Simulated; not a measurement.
# Vibrations at V_Zn-H2 in ZnSe (F-43m)

Aim: the vibrational modes that V_Zn-H2 brings to ZnSe (F-43m) at charge 0. Model: a cell of 64 host atoms with 1 Zn taken out and 2 H put in, relaxed beforehand.

Program: an electronic-structure code. Level of theory: plane-wave PAW DFT, r2SCAN; finite-displacement force constants among the atoms nearest to a defect, the others at rest. Results are calculated unless marked as measured.

### Step 1. The structure

The cell holds 65 atoms: 31 Zn, 32 Se and 2 H. Cell: a = 11.330 Å, b = 11.330 Å, c = 11.330 Å, α = 90.0°, β = 90.0°, γ = 90.0°. It derives from ZnSe (space group F-43m). Nearest the centre at fractional (0.500, 0.500, 0.500): H64 at 1.24 Å, H65 at 1.25 Å, Se46 at 2.30 Å, Se53 at 2.30 Å, Se8 at 2.70 Å, Se31 at 2.70 Å, Zn44 at 3.92 Å, Zn51 at 3.92 Å.

The cell's shortest repeat is 11.3 Å.

### Step 2. Vibrational modes, charge 0

Displacing only the atoms next to the defect is far cheaper than the whole cell and serves for modes that stay there; each atom costs up to six self-consistent solves.

The 6 atoms nearest to the defect's starting centre are displaced in turn, the others stay at rest.

File phon.q0/input.yaml:

```yaml
crystal:
  lattice:
    - [11.33010997, 0.0, 0.0]
    - [0.0, 0.0, -11.33010997]
    - [0.0, 11.33010997, 0.0]
  atoms:
    - { symbol: Zn, position: [0.00067737615, 0.00042068086, 0.00029486544] }
    - { symbol: Zn, position: [-0.00094666808, 0.25188959778, 0.25175073946] }
    - { symbol: Zn, position: [0.25108867353, -0.00039425886, 0.25026011361] }
    - { symbol: Zn, position: [0.25107060769, 0.25035613933, -0.00051252357] }
    - { symbol: Se, position: [0.12482449269, 0.12434447935, 0.37513134019] }
    - { symbol: Se, position: [0.12479327151, 0.37524385249, 0.12418789899] }
    - { symbol: Se, position: [0.37532215134, 0.12384254891, 0.12372556173] }
    - { symbol: Se, position: [0.36478108485, 0.36168541132, 0.36149016376] }
    - { symbol: Zn, position: [-0.00231445532, 0.00042031772, 0.5002948719] }
    - { symbol: Zn, position: [-0.00044783986, 0.2499458948, 0.75076554047] }
    - { symbol: Zn, position: [0.25109563089, 0.00124118521, 0.75033480886] }
    - { symbol: Zn, position: [0.24709701279, 0.24252209227, 0.50732272335] }
    - { symbol: Se, position: [0.12572332362, 0.12551710489, 0.87518602784] }
    - { symbol: Se, position: [0.12609614303, 0.37537133631, 0.62534997142] }
    - { symbol: Se, position: [0.37861894713, 0.12480724475, 0.62765959317] }
    - { symbol: Se, position: [0.37857965788, 0.37305711664, 0.87593578404] }
    - { symbol: Zn, position: [-0.00234159545, 0.50041347615, 0.00029564493] }
    - { symbol: Zn, position: [-0.00044854931, 0.75088687716, 0.24983469777] }
    - { symbol: Zn, position: [0.24703832516, 0.50744223199, 0.24234724277] }
    - { symbol: Zn, position: [0.25106836299, 0.75048056104, 0.00110174841] }
    - { symbol: Se, position: [0.12610614347, 0.62547510169, 0.37524207984] }
    - { symbol: Se, position: [0.12571976991, 0.8753201813, 0.12541031593] }
    - { symbol: Se, position: [0.37857784453, 0.62778227096, 0.124651068] }
    - { symbol: Se, position: [0.37861606971, 0.87603743494, 0.37293304172] }
    - { symbol: Zn, position: [-0.00121063666, 0.50042650897, 0.50029291288] }
    - { symbol: Zn, position: [-0.0009480593, 0.74895724078, 0.74883248478] }
    - { symbol: Zn, position: [0.24703471443, 0.49339654025, 0.75824327863] }
    - { symbol: Zn, position: [0.24710373287, 0.75832158609, 0.4932846026] }
    - { symbol: Se, position: [0.12478752401, 0.62559892813, 0.87639893377] }
    - { symbol: Se, position: [0.12482576419, 0.87650209135, 0.62546303962] }
    - { symbol: Se, position: [0.36478988987, 0.63915260866, 0.63909031345] }
    - { symbol: Se, position: [0.37532239739, 0.87698693869, 0.87686354046] }
    - { symbol: Zn, position: [0.50268894271, 0.000414946, 0.00029777588] }
    - { symbol: Zn, position: [0.50920838023, 0.2427747613, 0.24262789808] }
    - { symbol: Zn, position: [0.75228474538, 5.864651e-05, 0.25073558658] }
    - { symbol: Zn, position: [0.75229153792, 0.2508512975, -6.705849e-05] }
    - { symbol: Se, position: [0.62821999027, 0.1254182637, 0.37668864838] }
    - { symbol: Se, position: [0.62822226435, 0.37681579507, 0.12527538829] }
    - { symbol: Se, position: [0.87676862907, 0.12578317608, 0.12566823447] }
    - { symbol: Se, position: [0.87459777722, 0.37612959086, 0.37600000285] }
    - { symbol: Zn, position: [0.50162330592, 0.00042118344, 0.50029653561] }
    - { symbol: Zn, position: [0.5100776428, 0.25340690967, 0.74735665055] }
    - { symbol: Zn, position: [0.75228613015, 0.00078411637, 0.74986320817] }
    - { symbol: Zn, position: [0.74608086254, 0.25740707195, 0.50662278243] }
    - { symbol: Se, position: [0.62746428623, 0.12476456599, 0.87595394171] }
    - { symbol: Se, position: [0.61581333496, 0.38250396676, 0.61822118653] }
    - { symbol: Se, position: [0.87504113576, 0.12692910051, 0.62464754561] }
    - { symbol: Se, position: [0.87504325081, 0.37606341217, 0.87378848115] }
    - { symbol: Zn, position: [0.50160281743, 0.50041831574, 0.00029034737] }
    - { symbol: Zn, position: [0.51006383054, 0.74743902008, 0.25323600062] }
    - { symbol: Zn, position: [0.74607751096, 0.50674782203, 0.25727004979] }
    - { symbol: Zn, position: [0.75229473447, 0.74998907214, 0.00066322089] }
    - { symbol: Se, position: [0.61579586349, 0.61832901181, 0.38237560843] }
    - { symbol: Se, position: [0.62746717713, 0.87606940788, 0.12464375495] }
    - { symbol: Se, position: [0.87504309278, 0.62477576531, 0.12680861835] }
    - { symbol: Se, position: [0.8750368267, 0.87390291215, 0.37595016668] }
    - { symbol: Zn, position: [0.50920939225, 0.75805148753, 0.75796379827] }
    - { symbol: Zn, position: [0.74608181578, 0.49408910256, 0.74332429785] }
    - { symbol: Zn, position: [0.74606565409, 0.74343612264, 0.49397531571] }
    - { symbol: Se, position: [0.6282287041, 0.62402439597, 0.87532101463] }
    - { symbol: Se, position: [0.62821254255, 0.87542141688, 0.6239101169] }
    - { symbol: Se, position: [0.87459240403, 0.6247161523, 0.62458944603] }
    - { symbol: Se, position: [0.87676786916, 0.87505452977, 0.87492728437] }
    - { symbol: H, position: [0.44899191323, 0.43161784719, 0.43123365774] }
    - { symbol: H, position: [0.44899104721, 0.56924587523, 0.56930989901] }
  host:
    repeats: [2, 2, 2]
    atoms:
      - { symbol: Zn, position: [0.0, 0.0, 0.0] }
      - { symbol: Zn, position: [0.0, 0.5, 0.5] }
      # ... 6 more atoms of the perfect host
basis:
  ecutwfc: 500
  xc_grid: 2
hamiltonian:
  xc: r2scan
kpoints:
  mp_grid: { grid: [1, 1, 1] }
scf:
  occupations: { method: fermi_dirac, width: 0.01 }
  max_iter: 100
output: {}
checkpoint:
  read: "../q0.relax_smeared.run"
  write: "../phon.q0.run"
  compress: false
  write_wavefunctions: false
  write_every: 100000
phonons:
  supercell: [1, 1, 1]
  displaced_sites: [7, 30, 45, 52, 63, 64]
```

Started as:

```bash
$ dft run input.yaml --threads 4 --pin off --max-ram 14131MiB --backend cpu --events-out ev --progress --plain --runs-dir out
```

Numbers of over 12 decimals in the logs are rounded to 6 here.

What it wrote:

```text
[... repeated set-up lines and file paths are left out, and long positions are rounded to six places ...]
Warning: basis.xc_grid 2: finite-displacement phonons take 5 at the least, and a number is run as typed, so the frequencies can be off [figures from the program's tests cut]
Engine: dft, aarch64-unknown-linux-gnu
Pseudopotentials: kind: paw
Pseudopotential: Zn, paw, valence charge 12, recommended cutoff 500 eV (meta_gga), Zn.paw
Pseudopotential: Se, paw, valence charge 16, recommended cutoff 500 eV (meta_gga), Se.paw
Pseudopotential: H, paw, valence charge 1, recommended cutoff 500 eV (meta_gga), H.paw
Functional definition: r2SCAN
  parameter k0 = 0.174
  parameter k1 = 0.065
  parameter a1 = 4.9479
  exchange = r2scan_x(k0 = k0, k1 = k1, a1 = a1)
  correlation = r2scan_c
Crystal: 65 atoms, lattice volume = 1454.462 Å³
Basis set: ecut = 500 eV, 37073 PW (Γ), exchange–correlation on 180×180×180 points (8 copies of the dense FFT grid, shifted against one another)
Bands: 532, of which v1, the nominal top of the filled ones, is band 443 counted from 1 (442 counted from 0)
Symmetry: 1 space group operations
k-points: 1
Non-local potential: Zn, projectors of the file, l = 0: 2, l = 1: 2, l = 2: 3, l = 3: 1
Non-local potential: Se, projectors of the file, l = 0: 2, l = 1: 2, l = 2: 3, l = 3: 1
Non-local potential: H, projectors of the file, l = 0: 2, l = 1: 1
PAW form: soft (Blöchl's): semilocal exchange-correlation on the pseudo side does not see the compensation charge
PAW frozen core: Zn, regenerated for the run's functional (the file was generated under x = pbe(κ = 0.804, μ = 0.219515), c = pbe(β = 0.066725))
PAW frozen core: Se, regenerated for the run's functional (the file was generated under x = pbe(κ = 0.804, μ = 0.219515), c = pbe(β = 0.066725))
PAW one-centre angular grid: Zn, 590 points (default); XC on 261 of its mesh's 2673 points in the sphere
PAW one-centre angular grid: Se, 590 points (default); XC on 160 Gauss nodes
PAW one-centre angular grid: H, 302 points (default); XC on 160 Gauss nodes
Initial density: read from a saved state, or passed on in memory by an earlier SCF of this step, an earlier step, the calling program or the single point that the run made first
Stability of the state it starts from, as read at its close in the unpolarized treatment: not read negative (Ritz values of 1 − χ₀K, real part plus size of imaginary part, from 1.1 to 1.8, by its mixing steps under no symmetry)
Initial wavefunctions: those read from a saved state, or passed on in memory by an earlier step or the calling program
Functional: x = r2scan, c = r2scan; τ floored in thin density (d = 2e-4 eV/Å³)
iter 1 solved again at ethr=2.56e-12 eV; its pass at ethr=3.10e-3 eV (dr2=2.27e-8 eV) is discarded
SCF iter   1: F=—  HF=-278477.967048 eV  |F-HF|=—  |Δ(HF+E_count)|=         —  Δρ=1.05e-6  dr2=2.27e-8  dr2_τ=3.91e-10  ethr=2.56e-12  ⟨swp⟩=2.0  Hψ=1753  notcnv=0
preconditioner: auto → Resta (q_TF=auto, 2.512 Å⁻¹)  ε∞=5.0  [insulator: Δε(μ)=1.833 eV  Ē_g=11.612 eV  σ=0.010 eV  W_gap=1.00  n_scr=388 (ndim 8)  ℏωp=23.2 eV  f_vac=0.121  D(μ)=0.00/eV (n_scr^D=0)  ε∞_Penn≈5.0]
SCF iter   2: F=—  HF=-278477.967048 eV  |F-HF|=—  |Δ(HF+E_count)|=   5.30e-9  Δρ=6.73e-7  dr2=1.05e-8  dr2_τ=1.75e-10  ethr=2.56e-12  ⟨swp⟩=2.0  Hψ=693  notcnv=0
SCF iter   3: F=—  HF=-278477.967048 eV  |F-HF|=—  |Δ(HF+E_count)|=   4.66e-9  Δρ=4.61e-7  dr2=3.85e-9  dr2_τ=4.78e-11  ethr=1.19e-12  ⟨swp⟩=2.0  Hψ=815  notcnv=0
SCF iter   4: F=—  HF=-278477.967048 eV  |F-HF|=—  |Δ(HF+E_count)|=   1.22e-9  Δρ=6.41e-8  dr2=9.15e-11  dr2_τ=3.67e-11  ethr=1.00e-12  ⟨swp⟩=2.0  Hψ=815  notcnv=0
SCF iter   5: F=-278477.967048 eV  HF=-278477.967048 eV  |F-HF|=1.16e-10  |Δ(HF+E_count)|=    0.00e0  Δρ=2.05e-8  dr2=6.80e-12  dr2_τ=1.05e-11  ethr=1.00e-12  ⟨swp⟩=4.0  Hψ=1665  notcnv=0
SCF 1 converged in 5 iterations: F = -278477.967048 eV  dr2 = 6.80e-12
[...]
SCF 8 converged in 4 iterations: F = -278477.967005 eV  dr2 = 2.75e-12
[...]
SCF 9 converged in 9 iterations: F = -278477.967001 eV  dr2 = 3.52e-12
[...]
SCF 10 converged in 4 iterations: F = -278477.967008 eV  dr2 = 3.49e-12
[...]
SCF 11 converged in 9 iterations: F = -278477.967015 eV  dr2 = 2.15e-12
[...]
SCF 12 converged in 4 iterations: F = -278477.967007 eV  dr2 = 2.87e-12
[...]
SCF 13 converged in 9 iterations: F = -278477.967006 eV  dr2 = 1.97e-12
[...]
SCF 14 converged in 4 iterations: F = -278477.967016 eV  dr2 = 2.97e-12
[...]
SCF 34 converged in 4 iterations: F = -278477.967014 eV  dr2 = 1.90e-12
[...]
SCF 35 converged in 9 iterations: F = -278477.967028 eV  dr2 = 1.16e-12
[...]
SCF 36 converged in 4 iterations: F = -278477.967018 eV  dr2 = 1.93e-12
[...]
SCF 37 converged in 9 iterations: F = -278477.967027 eV  dr2 = 1.16e-12
[...]
SCF 38 converged in 4 iterations: F = -278477.967019 eV  dr2 = 1.91e-12
SCF converged after 2 iterations
Free energy (F): -278477.967048 eV
Harris-Foulkes:  -278477.967048 eV  (|F-HF|=0.00e0)
Internal energy: -278477.967048 eV  (E = F + TS)
E sigma→0 (E₀):  -278477.967048 eV
Fermi energy:    7.371752 eV
--- Per-component energies (eV) ---
  E_band       = -12874.787800
  E_kinetic    = 7889.862236
  E_local      = -140151.793620  (includes V_loc(G=0)·N_el)
  E_nonlocal   = 121.161880
  E_hartree    = 65102.852538
  E_xc         = -7006.169393
  E_vxc        = -5069.810973  (∫ρ·V_xc dr)
  E_paw        = -118969.090953  (= ΣΔE_a)
  E_vpaw       = -6126.727005  (= ΣTr[D̂ρ^β])
  E_aug_tail   = -0.008721  (compensation charges beyond the density's cutoff)
  E_vtau       = 256.823350  (kinetic-family band-sum trace: ∫τ·v_τ [+ j·A + Jᵃ·Aᵃ] dr)
  E_ewald      = -85402.647186
  E_core_change = -62.133829  (= ΣΔE_core)
  E_smearing   = -0.000000  (= −TS)
  E_closure    = 0.000000  (closes the sum)
  Σ components = -278477.967048   (vs F -278477.967048, Δ=0.00e0)
--- Forces (eV/Å), atoms counted from 1 ---
  atom   1  Zn    -0.00161734     0.00019823     0.00026441
  atom   2  Zn    -0.00005000     0.00147451    -0.00021162
  [... 5 atoms left out ...]
  atom   8  Se    -0.00101093    -0.00116770     0.00236512
  [... 22 atoms left out ...]
  atom  31  Se    -0.00136411     0.00162822    -0.00201434
  [... 12 atoms left out ...]
  atom  44  Zn    -0.00221399     0.00055347    -0.00070530
  [... 1 atom left out ...]
  atom  46  Se     0.00402200     0.00204169     0.00166078
  [... 4 atoms left out ...]
  atom  51  Zn    -0.00248797     0.00129723    -0.00069710
  [... 1 atom left out ...]
  atom  53  Se     0.00450913    -0.00235706    -0.00213144
  [... 4 atoms left out ...]
  atom  58  Zn    -0.00224000    -0.00113809     0.00033682
  atom  59  Zn    -0.00240532    -0.00089345     0.00104474
  [... 4 atoms left out ...]
  atom  64  H     -0.00329081    -0.00053427     0.00118040
  atom  65  H     -0.00323515     0.00076419    -0.00114920
  max |Σ_I F_I| component: 7.66e-4 eV/Å
--- Band table (eV) ---
  k-point 0: bands = ["-42.0513", "-42.0512", "-41.9916", "-41.9915", [... 524 left out ...] "13.9992", "14.0468", "14.0589", "14.1311"]
--- Phonons: 36 displaced members + reference (amplitude 0.0025 Å, Σ member SCF iterations 228) ---
  symmetry images taken by strict's conditions (phonons.symmetry_images: auto; settled by no image being taken that strict refuses)
  force constants formed among 6 of 65 sites (Se 7, Se 30, Se 45, Se 52, H 63, H 64); the other 59 at rest. The modes move the named sites alone.
  the frequencies, the zero-point energy and the sums are of the block with the acoustic sum rule laid on its rows. Row sums over every site: 4.5e-3 eV/Å² at the most
  transpose residual: 6.7e-5 eV/Å²
  largest component of a force at the reference: 4.5e-3 eV/Å on a named site, 2.5e-3 eV/Å on a site at rest
  frequencies among the named sites at Γ of the cell (cm⁻¹): 107.15 111.41 128.72 138.56 142.60 146.75 149.62 153.46 177.08 178.87 180.48 187.01 416.88 455.77 515.87 578.95 2311.95 2326.18
  unstable modes among the named sites: 0
  frequencies as built, with no sum rule (cm⁻¹): 107.11 111.38 128.69 138.53 142.63 146.77 149.60 153.45 177.07 178.87 180.47 186.99 417.06 455.94 515.29 578.43 2311.68 2325.91
  zero-point energy: 0.521187 eV/cell   skipped modes (ω ≤ 0): 0
  not written: the harmonic force-constant file, the file of eigenvectors (these modes' are written with the force constants), the density of states and the dispersion, which are of every site
```

Elapsed: 25 min, on 4 threads of Arm Neoverse V1, shared host; peak memory 3.4 GiB; 1.6 h of CPU time.

Frequencies (cm⁻¹): 107, 111, 129, 139, 143, 147, 150, 153, 177, 179, 180, 187, 417, 456, 516, 579, 2312, 2326.

The highest modes, neighbours within 0.3 cm⁻¹ together, with the atoms that hold the largest share of the mass-weighted motion:

```csv
mode (cm⁻¹),modes,mostly on,share
2326,1,2 H atoms,0.99
2312,1,2 H atoms,0.99
579,1,2 H atoms,0.99
516,1,2 H atoms,0.99
456,1,2 H atoms,0.97
417,1,2 H atoms,0.95
187,1,2 Se atoms,1.00
180,1,2 Se atoms,1.00
179,1,2 Se atoms,0.99
177,1,2 Se atoms,1.00
153,1,2 Se atoms,0.99
150,1,2 Se atoms,0.98
```

Displacements in the mode at 2326 cm⁻¹, the longest set to 1:

```csv
atom,x,y,z
H64,0.63,0.55,-0.55
H65,0.63,-0.55,0.55
```

### Step 3. What came out

- atoms displaced: 6
- highest modes: 2326, 2312, 579, 516 cm⁻¹
- highest mode lies on: 2 H atoms, share 0.99

What this shows: The highest mode among the displaced atoms lies at 2326 cm⁻¹, with a share of 0.99 on 2 H atoms. More than 3 % above the host's highest zone-centre mode (241 cm⁻¹, from a linear-response run of the host's unit cell, which may be at another functional or a lower cutoff, so it is good to some per cent) lie 2326 cm⁻¹ (2 H atoms), 2312 cm⁻¹ (2 H atoms), 579 cm⁻¹ (2 H atoms), 516 cm⁻¹ (2 H atoms), 456 cm⁻¹ (2 H atoms), 417 cm⁻¹ (2 H atoms). A mode above the host's spectrum can't spread into the crystal, and holding atoms can only lower the highest mode, so that one is local unless the host has higher modes off the zone centre. In the relaxed cell the nearest neighbours of H64 are Se8 at 1.47 Å, H65 at 2.21 Å and Se53 at 2.89 Å. The highest mode is shared by several hydrogen atoms, so no shift for one replaced atom is given for it. Limits: harmonic modes at zero temperature, the far atoms held, one cell of 65 atoms sampled at the zone centre, and r2SCAN's own bond lengths, which move frequencies by a few per cent. The run warns that the grid of the exchange–correlation energy is coarse for finite displacements.

[Logs are printed without paths, hosts, clocks, repeated set-up lines and the standing remarks that a program may print on its own settings, such as how far it seeks lower states.]

[Hosts, paths, dates, database ids (printed as entryN), source tags and the programs' standing remarks are cut or masked in the printed files.]

[For some hosts the program warned that the k-mesh of the response run may be too coarse for force constants and the static dielectric constant; such warnings are not shown here.]
